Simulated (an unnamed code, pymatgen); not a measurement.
**Powder pattern of BeS2**

Space group P-3m1 (no. 164), a = 3.3719 Å, c = 4.3429 Å.

| site | atom | x | y | z |
| --- | --- | --- | --- | --- |
| 2d | S | 2/3 | 1/3 | 0.7366 |
| 1a | Be | 0 | 0 | 0 |

A made-up structure: cell and coordinates come from a PBE relaxation of a made-up starting structure.

Give the powder pattern for X-rays of λ = 0.1173 Å, 2θ from 0° to 7° (all lines; isotropic B of 1.81 Å² (S) and 2.55 Å² (Be)).

```csv
2θ (°),d (Å),I,hkl
1.548,4.3429,0.0,001
2.302,2.9201,19.6,100
2.774,2.4233,100.0,011
3.095,2.1714,12.2,002
3.858,1.7425,14.9,102
3.987,1.6859,21.9,110
4.604,1.4601,1.8,200
4.644,1.4476,0.4,003
4.858,1.3839,13.3,201
5.049,1.3317,12.2,112
5.184,1.2970,9.6,103
5.549,1.2116,3.7,022
6.092,1.1037,1.2,210
6.122,1.0983,0.7,113
6.193,1.0857,1.1,004
6.286,1.0697,9.1,121
6.541,1.0280,3.5,203
6.608,1.0177,1.1,104
6.835,0.9839,2.8,212
6.909,0.9734,2.2,300
```

The strongest lines are 011 at 2.77°, 110 at 3.99° and 100 at 2.30°. Calculated with pymatgen: kinematic powder X-ray diffraction, neutral independent atoms without anomalous dispersion, Lorentz-polarisation factor of an unpolarised beam without monochromator. In this Laue class inequivalent planes fall at the same angle; a line is named by one strong member, which may differ between radiations.

Run times and hardware (BeS2), all on 4 threads of Arm Neoverse V2, shared host:

| program | run | level | atoms | k-mesh | cutoff | wall time |
| --- | --- | --- | --- | --- | --- | --- |
| pymatgen | X-ray powder pattern | – | – | – | – | 1 s |
| unnamed code | cell relaxation | PBE | 3 | 9×9×6 | 420 eV | 3.6 s |

[Logs are printed without paths, hosts, clocks, repeated set-up lines and the standing remarks that a program may print on its own settings, such as how far it seeks lower states.]

[A formula made up here can match a known compound.]
